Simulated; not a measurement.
# How strongly the parts of twisted 2H-WTe2 alternating trilayer, 27.80° (117 atoms) bind, part 3 of 4

How much energy holds the two parts of twisted 2H-WTe2 alternating trilayer, 27.80° (117 atoms) together, how does it fall off with distance, and how much does it hang on the functional?

Kohn-Sham DFT, PBE+D3(BJ), PAW (set soft_2, large core), plane waves.

The cell: 39 W and 78 Te. Spin–orbit coupling is left out.

So far. Step 3 (Relaxation): The relaxation converged after 4 steps, 0.470 eV below its start, with a largest force component of 0.011 eV/Å. Step 6 (The upper part alone): The whole (-790781.001 eV) less the lower (-527185.849 eV) and the upper part (-263590.914 eV) leaves -4.238 eV.

## 7. Upper part moved by +0.3 Å

Moving the upper part rigidly maps the well in which it sits.

Contents of input.yaml:

```yaml
crystal:
  lattice:
    - [12.6915, 0.0, 0.0]
    - [-6.34575, 10.99116, 0.0]
    - [0.0, 0.0, 32.0]
  atoms:
    - { symbol: W, position: [0.12746, 0.17845, 0.27516] }
    - { symbol: Te, position: [0.18084, 0.05109, 0.33187] }
    - { symbol: Te, position: [0.17992, 0.05115, 0.21834] }
    - { symbol: W, position: [0.20439, 0.48743, 0.27517] }
    - { symbol: Te, position: [0.25491, 0.3584, 0.33174] }
    - { symbol: Te, position: [0.25577, 0.35876, 0.21842] }
    [... 105 atom lines left out ...]
    - { symbol: W, position: [0.97405, 0.56336, 0.73626] }
    - { symbol: Te, position: [0.02581, 0.4359, 0.7932] }
    - { symbol: Te, position: [0.02568, 0.43646, 0.67896] }
    - { symbol: W, position: [0.05203, 0.87152, 0.73604] }
    - { symbol: Te, position: [0.10258, 0.74323, 0.793] }
    - { symbol: Te, position: [0.10161, 0.74189, 0.67918] }
kpoints:
  mp_grid: { grid: [3, 3, 1] }
hamiltonian:
  xc: pbe
  dispersion: d3bj
  pseudopotentials: { kind: paw, core: large }
scf:
  occupations: { method: fermi_dirac, width: 0.025 }
output:
  forces: true
  eigenvalues: true
```

Launch:

```bash
dft run input.yaml --threads 5 --pin off --max-ram 76800MiB --backend cuda --events-out ev --progress --plain --runs-dir out
```

Numbers of over 12 decimals in the logs are rounded to 6 here.

The program printed:

```text
[...]
GPU FFT provider: cuFFT
GPU libraries: cuBLAS 13.8.2, cuFFT 12.4.0, cuSOLVER 12.3.4
Crystal: 117 atoms, lattice volume = 4463.818 Å³
Basis set: ecut = 420 eV, 87299 PW (Γ), exchange–correlation on 180×180×432 points (8 copies of the dense FFT grid, shifted against one another)
Bands: 624, of which v1, the nominal top of the filled ones, is band 507 counted from 1 (506 counted from 0)
Symmetry: 1 space group operations
[...]
k-points: 5 of 9 (time reversal used)
[...]
GPU buffer pool allocated for 1749600 grid points (all kernels)
[...]
SCF iter   1: F=—  HF=-790795.655551 eV  |F-HF|=—  |Δ(HF+E_count)|=         —  Δρ=2.35e-2  dr2=8.25e1  ethr=3.10e-3  ⟨swp⟩=8.0  Hψ=14015  notcnv=0  defer=3
[...]
SCF iter   5: F=—  HF=-790780.847190 eV  |F-HF|=—  |Δ(HF+E_count)|=   9.73e-2  Δρ=2.46e-3  dr2=9.07e-1  ethr=2.36e-5  ⟨swp⟩=5.0  Hψ=6010  notcnv=0  defer=295
[...]
SCF iter  15: F=—  HF=-790780.773050 eV  |F-HF|=—  |Δ(HF+E_count)|=   8.48e-8  Δρ=1.06e-6  dr2=1.67e-7  ethr=9.86e-12  ⟨swp⟩=16.6  Hψ=15162  notcnv=0
SCF iter  16: F=-790780.773050 eV  HF=-790780.773050 eV  |F-HF|=5.58e-8  |Δ(HF+E_count)|=   3.53e-8  Δρ=7.11e-7  dr2=7.34e-8  ethr=9.86e-12  ⟨swp⟩=4.0  Hψ=8695  notcnv=0
SCF 1 converged in 16 iterations: F = -790780.773050 eV  dr2 = 7.34e-8
[...]
SCF converged after 16 iterations
Free energy (F): -790780.773050 eV
[...]
Internal energy: -790780.773050 eV  (E = F + TS)
E sigma→0 (E₀):  -790780.773050 eV
Fermi energy:    5.766415 eV
[...]
Σ components = -790780.773050   (vs F -790780.773050, Δ=0.00e0)
--- Forces (eV/Å), atoms counted from 1 ---
  atom   1  W      0.00166467     0.00177699    -0.00194553
  atom   2  Te    -0.00156630    -0.00084656     0.00114215
  atom   3  Te    -0.00187578    -0.00234594    -0.00065977
  atom   4  W      0.00168857    -0.00008819    -0.00140918
[...]
atom 117  Te     0.01522942     0.06294574    -0.07904966
  max |Σ_I F_I| component: 1.68e-5 eV/Å
--- Band table (eV; the first three rows and the last of 5) ---
[...]
```

It took 17 s on 1 × NVIDIA H100 80GB HBM3 with 5 threads of AMD EPYC 7R13 (Zen 3), shared host; peak memory 2.1 GiB; 37 s of CPU time.

Upper part moved by +0.3 Å: the energy stands 0.228 eV above that of the reference.

## 8. Upper part moved by -0.3 Å

Another point of the curve.

Input and log are left out; they have the form of those shown for this kind of step.

Elapsed: 17 s, on 1 × NVIDIA H100 80GB HBM3 with 5 threads of AMD EPYC 7R13 (Zen 3), shared host; peak memory 2.1 GiB.

Upper part moved by -0.3 Å: the energy stands 0.416 eV above that of the reference.

## 9. Upper part moved by +0.8 Å

Another point of the curve.

Input and log are left out; they have the form of those shown for this kind of step.

It took 17 s on 1 × NVIDIA H100 80GB HBM3 with 5 threads of AMD EPYC 7R13 (Zen 3), shared host; peak memory 2.1 GiB.

Upper part moved by +0.8 Å: the energy stands 1.04 eV above that of the reference.

## 10. Upper part moved by +1.6 Å

Another point of the curve.

Input and log are left out; they have the form of those shown for this kind of step.

It took 27 s on 1 × NVIDIA H100 80GB HBM3 with 5 threads of AMD EPYC 7R13 (Zen 3), shared host; peak memory 2.1 GiB; 46 s of CPU time.

Upper part moved by +1.6 Å: the energy stands 2.22 eV above that of the reference.

## 11. Upper part moved by +3 Å

Another point of the curve.

input.yaml, the sections that differ from step 7:

```yaml
crystal:
  lattice:
    - [12.6915, 0.0, 0.0]
    - [-6.34575, 10.99116, 0.0]
    - [0.0, 0.0, 32.0]
  atoms:
    - { symbol: W, position: [0.12746, 0.17845, 0.27516] }
    - { symbol: Te, position: [0.18084, 0.05109, 0.33187] }
    - { symbol: Te, position: [0.17992, 0.05115, 0.21834] }
    - { symbol: W, position: [0.20439, 0.48743, 0.27517] }
    - { symbol: Te, position: [0.25491, 0.3584, 0.33174] }
    - { symbol: Te, position: [0.25577, 0.35876, 0.21842] }
    [... 105 atom lines left out ...]
    - { symbol: W, position: [0.97405, 0.56336, 0.82063] }
    - { symbol: Te, position: [0.02581, 0.4359, 0.87758] }
    - { symbol: Te, position: [0.02568, 0.43646, 0.76333] }
    - { symbol: W, position: [0.05203, 0.87152, 0.82042] }
    - { symbol: Te, position: [0.10258, 0.74323, 0.87738] }
    - { symbol: Te, position: [0.10161, 0.74189, 0.76356] }
# kpoints, hamiltonian, scf, output: as in step 7
```

The program printed:

```text
[...]
GPU FFT provider: cuFFT
GPU libraries: cuBLAS 13.8.2, cuFFT 12.4.0, cuSOLVER 12.3.4
Crystal: 117 atoms, lattice volume = 4463.818 Å³
Basis set: ecut = 420 eV, 87299 PW (Γ), exchange–correlation on 180×180×432 points (8 copies of the dense FFT grid, shifted against one another)
Bands: 624, of which v1, the nominal top of the filled ones, is band 507 counted from 1 (506 counted from 0)
Symmetry: 1 space group operations
[...]
k-points: 5 of 9 (time reversal used)
[...]
GPU buffer pool allocated for 1749600 grid points (all kernels)
[...]
SCF iter   1: F=—  HF=-790792.927820 eV  |F-HF|=—  |Δ(HF+E_count)|=         —  Δρ=2.35e-2  dr2=8.40e1  ethr=3.10e-3  ⟨swp⟩=8.0  Hψ=12987  notcnv=0  defer=136
[...]
SCF iter   5: F=—  HF=-790777.848034 eV  |F-HF|=—  |Δ(HF+E_count)|=   9.81e-2  Δρ=2.51e-3  dr2=9.58e-1  ethr=2.53e-5  ⟨swp⟩=5.4  Hψ=5935  notcnv=0  defer=313
[...]
SCF iter  15: F=—  HF=-790777.764638 eV  |F-HF|=—  |Δ(HF+E_count)|=   1.63e-7  Δρ=1.14e-6  dr2=1.85e-7  ethr=5.54e-11  ⟨swp⟩=2.0  Hψ=4344  notcnv=0  defer=295
SCF iter  16: F=-790777.764638 eV  HF=-790777.764638 eV  |F-HF|=6.12e-8  |Δ(HF+E_count)|=   3.38e-9  Δρ=7.46e-7  dr2=8.09e-8  ethr=9.86e-12  ⟨swp⟩=14.4  Hψ=13640  notcnv=0
SCF 1 converged in 16 iterations: F = -790777.764638 eV  dr2 = 8.09e-8
[...]
SCF converged after 16 iterations
Free energy (F): -790777.764638 eV
[...]
Internal energy: -790777.764638 eV  (E = F + TS)
E sigma→0 (E₀):  -790777.764638 eV
Fermi energy:    5.774057 eV
[...]
Σ components = -790777.764638   (vs F -790777.764638, Δ=0.00e0)
--- Forces (eV/Å), atoms counted from 1 ---
  atom   1  W      0.00163297     0.00180914    -0.00269650
  atom   2  Te    -0.00153824    -0.00086042     0.00006760
  atom   3  Te    -0.00189218    -0.00233751    -0.00213610
  atom   4  W      0.00168517    -0.00008923    -0.00225713
[...]
atom 117  Te     0.02532188     0.11054599    -0.02709089
  max |Σ_I F_I| component: 2.86e-5 eV/Å
--- Band table (eV; the first three rows and the last of 5) ---
[...]
```

It took 24 s on 1 × NVIDIA H100 80GB HBM3 with 5 threads; peak memory 2.1 GiB.

Upper part moved by +3 Å: the energy stands 3.24 eV above that of the reference.

## 12. Whole cell, PBE+D4

The three cells are solved again with another functional, at the same geometry, to see how much of the binding hangs on it.

This step: Kohn-Sham DFT, PBE+D4, PAW (set soft_2), plane waves.

input.yaml, the sections that differ from step 11:

```yaml
crystal:
  lattice:
    - [12.6915, 0.0, 0.0]
    - [-6.34575, 10.99116, 0.0]
    - [0.0, 0.0, 32.0]
  atoms:
    [... the 117 atom lines of step 4 ...]
hamiltonian:
  xc: pbe
  dispersion: d4
output:
  forces: true
# kpoints, scf: as in step 11
```

The program printed:

```text
[...]
GPU FFT provider: cuFFT
GPU libraries: cuBLAS 13.8.2, cuFFT 12.4.0, cuSOLVER 12.3.4
Crystal: 117 atoms, lattice volume = 4463.818 Å³
Basis set: ecut = 420 eV, 87299 PW (Γ), exchange–correlation on 180×180×432 points (8 copies of the dense FFT grid, shifted against one another)
Bands: 1014, of which v1, the nominal top of the filled ones, is band 897 counted from 1 (896 counted from 0)
Symmetry: 1 space group operations
[...]
k-points: 5 of 9 (time reversal used)
[...]
GPU buffer pool allocated for 1749600 grid points (all kernels)
[...]
SCF iter   1: F=—  HF=-949510.552973 eV  |F-HF|=—  |Δ(HF+E_count)|=         —  Δρ=3.52e-3  dr2=1.09e0  ethr=1.77e-3  ⟨swp⟩=8.0  Hψ=20874  notcnv=0
[...]
SCF iter  13: F=-949510.707166 eV  HF=-949510.707166 eV  |F-HF|=3.93e-8  |Δ(HF+E_count)|=   2.00e-7  Δρ=6.66e-7  dr2=6.17e-8  ethr=5.57e-12  ⟨swp⟩=4.0  Hψ=12374  notcnv=0
SCF 1 converged in 13 iterations: F = -949510.707166 eV  dr2 = 6.17e-8
[...]
SCF converged after 13 iterations
Free energy (F): -949510.707166 eV
[...]
Internal energy: -949510.707166 eV  (E = F + TS)
E sigma→0 (E₀):  -949510.707166 eV
Fermi energy:    7.378963 eV
[...]
--- Forces (eV/Å), atoms counted from 1 ---
  atom   1  W      0.00165460     0.00186376    -0.00773924
  atom   2  Te    -0.00224710    -0.00113239    -0.02326771
  atom   3  Te    -0.00180818    -0.00233763     0.02671166
  atom   4  W      0.00161807    -0.00024420    -0.00715686
  atom   5  Te     0.00085005     0.00264525    -0.02661266
  atom   6  Te    -0.00059307     0.00280189     0.03081846
  atom   7  W     -0.00525655    -0.00112577    -0.00785131
  atom   8  Te    -0.00165279     0.00123710    -0.02472000
  atom   9  Te    -0.00139745     0.00100318     0.02889573
  atom  10  W      0.00045937    -0.00427773    -0.00794195
  atom  11  Te     0.00091130    -0.00135584    -0.02642806
  atom  12  Te     0.00304908    -0.00161102     0.02740390
  atom  13  W      0.00202848    -0.00425013    -0.00470695
  atom  14  Te     0.00021060     0.00056611    -0.02370260
[...]
atom 116  Te     0.00160137     0.00185049    -0.02799578
  atom 117  Te     0.00135349     0.00627977     0.02836176
  max |Σ_I F_I| component: 1.24e-6 eV/Å
```

Run time: 15 s. Hardware: 1 × NVIDIA H100 80GB HBM3 with 5 threads; peak memory 2.2 GiB; 35 s of CPU time.

## 13. Lower part, PBE+D4

A part alone at that level.

Changes to input.yaml since step 12:

```diff
@@ -6,3 +6,3 @@
   atoms:
-    [... the 117 atom lines of step 4 ...]
+    [... the 78 atom lines of step 5 ...]
 kpoints:
```

The program printed:

```text
[...]
GPU FFT provider: cuFFT
GPU libraries: cuBLAS 13.8.2, cuFFT 12.4.0, cuSOLVER 12.3.4
Crystal: 78 atoms, lattice volume = 4463.818 Å³
Basis set: ecut = 420 eV, 87299 PW (Γ), exchange–correlation on 180×180×432 points (8 copies of the dense FFT grid, shifted against one another)
Bands: 676, of which v1, the nominal top of the filled ones, is band 598 counted from 1 (597 counted from 0)
Symmetry: 1 space group operations
[...]
k-points: 5 of 9 (time reversal used)
[...]
GPU buffer pool allocated for 1749600 grid points (all kernels)
[...]
SCF iter   1: F=—  HF=-633005.788976 eV  |F-HF|=—  |Δ(HF+E_count)|=         —  Δρ=2.96e-3  dr2=9.46e-1  ethr=1.77e-3  ⟨swp⟩=8.0  Hψ=18141  notcnv=0
[...]
SCF iter  13: F=-633005.878264 eV  HF=-633005.878264 eV  |F-HF|=2.81e-8  |Δ(HF+E_count)|=   1.36e-8  Δρ=5.97e-7  dr2=5.98e-8  ethr=8.36e-12  ⟨swp⟩=2.0  Hψ=8144  notcnv=0
SCF 1 converged in 13 iterations: F = -633005.878264 eV  dr2 = 5.98e-8
[...]
SCF converged after 13 iterations
Free energy (F): -633005.878264 eV
[...]
Internal energy: -633005.878264 eV  (E = F + TS)
E sigma→0 (E₀):  -633005.878264 eV
Fermi energy:    3.563201 eV
[...]
--- Forces (eV/Å), atoms counted from 1 ---
  atom   1  W      0.00157674     0.00193479    -0.00747868
  atom   2  Te    -0.00211999    -0.00118048    -0.02472144
  atom   3  Te    -0.00183761    -0.00231413     0.02715295
  atom   4  W      0.00160514    -0.00025543    -0.00706459
  atom   5  Te     0.00072571     0.00271309    -0.02806903
  atom   6  Te    -0.00057357     0.00281162     0.03128924
  atom   7  W     -0.00519298    -0.00109601    -0.00740558
  atom   8  Te    -0.00141421     0.00125980    -0.02628875
  atom   9  Te    -0.00140311     0.00099505     0.02938023
  atom  10  W      0.00048318    -0.00434044    -0.00782125
  atom  11  Te     0.00081339    -0.00118848    -0.02789272
  atom  12  Te     0.00305721    -0.00159851     0.02789066
  atom  13  W      0.00210217    -0.00420590    -0.00460414
  atom  14  Te     0.00026091     0.00057772    -0.02520135
[...]
atom  77  Te    -0.01371405     0.01566672    -0.04816240
  atom  78  Te     0.00176304     0.00170804     0.01005345
  max |Σ_I F_I| component: 4.12e-6 eV/Å
```

Run time: 9.8 s. Hardware: 1 × NVIDIA H100 80GB HBM3 with 5 threads; peak memory 2 GiB; 34 s of CPU time.

That memory is the host's; the program planned 75.8 GiB on the GPU.

(Continued in part 4 of 4.)

[Logs are printed without paths, hosts, clocks, repeated set-up lines and the standing remarks that a program may print on its own settings, such as how far it seeks lower states.]

[Hosts, paths, dates, database ids (printed as entryN), source tags and the programs' standing remarks are cut or masked in the printed files.]
